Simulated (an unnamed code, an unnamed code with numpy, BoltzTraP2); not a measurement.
# AlGaN2 (invented, alpha-NaFeO2 type): deformation potentials from strained cells, part 2 of 2

Wanted: volume and shear deformation potentials of AlGaN2 (invented, alpha-NaFeO2 type), with elastic constants from the same runs. The cell was relaxed beforehand at this level; its volume lies 4.5 % over that of the starting entry.

unnamed code; DFT PBEsol, scalar-relativistic, plane waves, PAW.

So far. Step 5 (Strained cell: uniform, -0.5 %): The pressure is 3.86 GPa.

## 8. Strained cell: along z, +0.5 %

A stretch along z gives the potentials and stresses for that axis.

Input file input.yaml:

```yaml
crystal:
  lattice:
    - [1.4621514193, 0.8441735155, 4.7993085134]
    - [-1.4621514193, 0.8441735155, 4.7993085134]
    - [0.0, -1.688347031, 4.7993085134]
  atoms:
    - { symbol: Al, position: [1.0, 0.0, 0.0] }
    - { symbol: Ga, position: [0.5, 0.5, 0.5] }
    - { symbol: "N", position: [0.253404161, 0.253404161, 0.253404161] }
    - { symbol: "N", position: [0.746595839, 0.746595839, 0.746595839] }
kpoints:
  mp_grid: { grid: [9, 9, 9] }
hamiltonian:
  xc: pbesol
scf:
  occupations: { method: gaussian, width: 0.01 }
  n_extra_bands: 7
output:
  forces: true
  stress: true
  eigenvalues: true
  eigenstates:
    kpoints:
      - [0.0, 0.5, 0.5]
      - [0.5, 0.0, 0.5]
      - [0.5, 0.5, 0.0]
      - [-0.300879868, -0.387728793, -0.387728793]
      - [-0.387728793, -0.300879868, -0.387728793]
      - [-0.387728793, -0.387728793, -0.300879868]
  write_potential: true
  volumetric_format: npy
relax:
  adjacent_minimum: "off"
  f_tol: 0.002
  max_steps: 30
```

Launch:

```console
> dft run input.yaml --threads 2 --pin off --max-ram 5120MiB --backend cpu --events-out ev --progress --plain --runs-dir out
```

Numbers of over 12 decimals in the logs are rounded to 6 here.

The program printed:

```text
[...]
Crystal: 4 atoms, lattice volume = 35.543 Å³
Basis set: ecut = 420 eV, 677 PW (Γ), FFT grids on a1−a2, a2, −a2+a3, exchange–correlation on 40×72×40 points (8 copies of the dense FFT grid, shifted against one another)
Bands: 20, of which v1, the nominal top of the filled ones, is band 13 counted from 1 (12 counted from 0)
Symmetry: 12 space group operations
[...]
--- Relaxed structure (2 steps of the walk, 2 accepted, 0 SCFs on fresh bases) ---
  F+E_penalty+E_count = -5027.64299475 eV   max|allowed force component| = 1.686e-3 eV/Å
  atoms:
    - { symbol: Al, position: [1.0, 5.551115123125783e-17, 0.0] }
    - { symbol: Ga, position: [0.5, 0.5, 0.5] }
    - { symbol: N, position: [0.253404161, 0.253404161, 0.253404161] }
    - { symbol: N, position: [0.746595839, 0.746595839, 0.746595839] }
[key lines of the parts left out:]
SCF converged after 7 iterations
Free energy (F): -5027.642995 eV
Fermi energy:    13.289037 eV
P = ⅓ Tr σ = -1.2192 GPa (-12.192 kbar)
```

The job ended after 6.9 s (2 threads of Arm Neoverse N1, shared host; peak memory 0.35 GiB; 13 s of CPU time).

From the run's Fermi level; bands 1 to 13 are filled. Levels at the listed points:

| k1 | k2 | k3 | band 11 (eV) | band 12 (eV) | band 13 (eV) | band 14 (eV) | band 15 (eV) | band 16 (eV) |
| --- | --- | --- | --- | --- | --- | --- | --- | --- |
| 0 | 0.5 | 0.5 | -4.081 | -1.764 | -1.753 | 1.036 | 3.986 | 5.23 |
| 0.5 | 0 | 0.5 | -4.081 | -1.764 | -1.753 | 1.036 | 3.986 | 5.23 |
| 0.5 | 0.5 | 0 | -4.081 | -1.764 | -1.753 | 1.036 | 3.986 | 5.23 |
| -0.3009 | -0.3877 | -0.3877 | -2.247 | -1.879 | -1.218 | 4.459 | 5.088 | 8.223 |
| -0.3877 | -0.3009 | -0.3877 | -2.247 | -1.879 | -1.218 | 4.459 | 5.088 | 8.223 |
| -0.3877 | -0.3877 | -0.3009 | -2.247 | -1.879 | -1.218 | 4.459 | 5.088 | 8.223 |

## 9. Strained cell: along z, -0.5 %

The opposite sign, so that central differences cancel the even orders.

Edit input.yaml of step 8 so:

```diff
@@ -2,5 +2,5 @@
   lattice:
-    - [1.4621514193, 0.8441735155, 4.7993085134]
-    - [-1.4621514193, 0.8441735155, 4.7993085134]
-    - [0.0, -1.688347031, 4.7993085134]
+    - [1.4621514193, 0.8441735155, 4.7515541998]
+    - [-1.4621514193, 0.8441735155, 4.7515541998]
+    - [0.0, -1.688347031, 4.7515541998]
   atoms:
```

The program printed:

```text
[...]
Crystal: 4 atoms, lattice volume = 35.189 Å³
Basis set: ecut = 420 eV, 675 PW (Γ), FFT grids on a1−a2, a2, −a2+a3, exchange–correlation on 40×72×40 points (8 copies of the dense FFT grid, shifted against one another)
Bands: 20, of which v1, the nominal top of the filled ones, is band 13 counted from 1 (12 counted from 0)
Symmetry: 12 space group operations
[...]
--- Relaxed structure (2 steps of the walk, 2 accepted, 0 SCFs on fresh bases) ---
  F+E_penalty+E_count = -5027.64293409 eV   max|allowed force component| = 1.822e-3 eV/Å
  atoms:
    - { symbol: Al, position: [1.0, 5.551115123125783e-17, 0.0] }
    - { symbol: Ga, position: [0.5, 0.5, 0.5] }
    - { symbol: N, position: [0.253404161, 0.253404161, 0.253404161] }
    - { symbol: N, position: [0.746596, 0.746596, 0.746596] }
[key lines of the parts left out:]
SCF converged after 7 iterations
Free energy (F): -5027.642934 eV
Fermi energy:    13.491235 eV
P = ⅓ Tr σ = 1.2637 GPa (12.637 kbar)
```

It took 6.9 s on 2 threads; peak memory 0.35 GiB.

From the run's Fermi level; bands 1 to 13 are filled. Levels at the listed points:

| k1 | k2 | k3 | band 11 (eV) | band 12 (eV) | band 13 (eV) | band 14 (eV) | band 15 (eV) | band 16 (eV) |
| --- | --- | --- | --- | --- | --- | --- | --- | --- |
| 0 | 0.5 | 0.5 | -4.144 | -1.827 | -1.748 | 1.08 | 4.042 | 5.183 |
| 0.5 | 0 | 0.5 | -4.144 | -1.827 | -1.748 | 1.08 | 4.042 | 5.183 |
| 0.5 | 0.5 | 0 | -4.144 | -1.827 | -1.748 | 1.08 | 4.042 | 5.183 |
| -0.3009 | -0.3877 | -0.3877 | -2.367 | -1.966 | -1.3 | 4.5 | 5.01 | 8.194 |
| -0.3877 | -0.3009 | -0.3877 | -2.367 | -1.966 | -1.3 | 4.5 | 5.01 | 8.194 |
| -0.3877 | -0.3877 | -0.3009 | -2.367 | -1.966 | -1.3 | 4.5 | 5.01 | 8.194 |

## 10. Deformation potentials

Levels of different cells share no zero. Differences between bands need none; single edges are taken against no reference.

This step: DFT PBEsol, scalar-relativistic, plane waves, PAW (unnamed code with numpy post-processing).

This step gave:

| Property | Result |
| --- | --- |
| modulus for uniform scaling (Voigt) | 248.7 GPa |
| longitudinal constants | 545.7, 545.7, 590 GPa, along x, y and z of the run's Cartesian frame, ions relaxed |
| volume deformation potential of the gap | -7.722 eV, dE_gap/dlnV |

Central differences at +-0.005; hydro per unit volume strain; mean over a degenerate set; potential at the nuclei: smooth potential under a Gaussian of 0.2 Å, mean over atoms; neither reference gives absolute potentials. Deformation, by row:

| strain | band | point | kx (Å⁻¹) | ky (Å⁻¹) | kz (Å⁻¹) | dE/d(strain), from the electrostatic potential at the nuclei (eV) | the same from the deepest semicore band (eV) | lowest branch less the mean (eV) | highest branch less the mean (eV) |
| --- | --- | --- | --- | --- | --- | --- | --- | --- | --- |
| hydro | conduction | F | 1.074 | 0.62 | -0.439 | - | - | - | - |
| hydro | valence | (0.3,0.39,0.39) | 0.187 | 0.108 | -0.472 | - | - | - | - |
| xx | conduction | F | 1.074 | 0.62 | -0.439 | - | - | - | - |
| xx | valence | (0.3,0.39,0.39) | 0.187 | 0.108 | -0.472 | - | - | - | - |
| zz | conduction | F | 1.074 | 0.62 | -0.439 | - | - | - | - |
| zz | valence | (0.3,0.39,0.39) | 0.187 | 0.108 | -0.472 | - | - | - | - |

One per cent more volume, by uniform scaling, moves the gap of 2.32 eV by -77 meV.

## 11. Results

| Property | Result |
| --- | --- |
| modulus for uniform scaling (Voigt) | 248.7 GPa |
| longitudinal constants | 545.7, 545.7, 590 GPa, along x, y and z of the run's Cartesian frame, ions relaxed |
| volume deformation potential of the gap | -7.722 eV, dE_gap/dlnV |

The gap changes by -7.72 eV per unit of uniform volume strain; no pressure coefficient is given, since the simple scheme used here fails for monoclinic and triclinic cells, for very soft cells and where levels near the edge can cross. Uniform shrinking of the cell opens the gap. Differences between bands need no reference. Shifts of a single edge depend on the reference, and the one used here is not absolute. Spin–orbit coupling is left out, which can shift and split bands of the heavier elements. The structure was built on a prototype and is not known to exist; its stability against other structures was not tested. Heavy hole masses rest on level differences of a few meV, which the changing plane-wave count disturbs at this cutoff; they can be off by a quarter.

[Launcher and loader lines and one remark on files are left out of these logs.]

[Logs are printed without paths, hosts, clocks, repeated set-up lines and the standing remarks that a program may print on its own settings, such as how far it seeks lower states.]

[Hosts, paths, dates, database ids (printed as entryN), source tags and the programs' standing remarks are cut or masked in the printed files.]
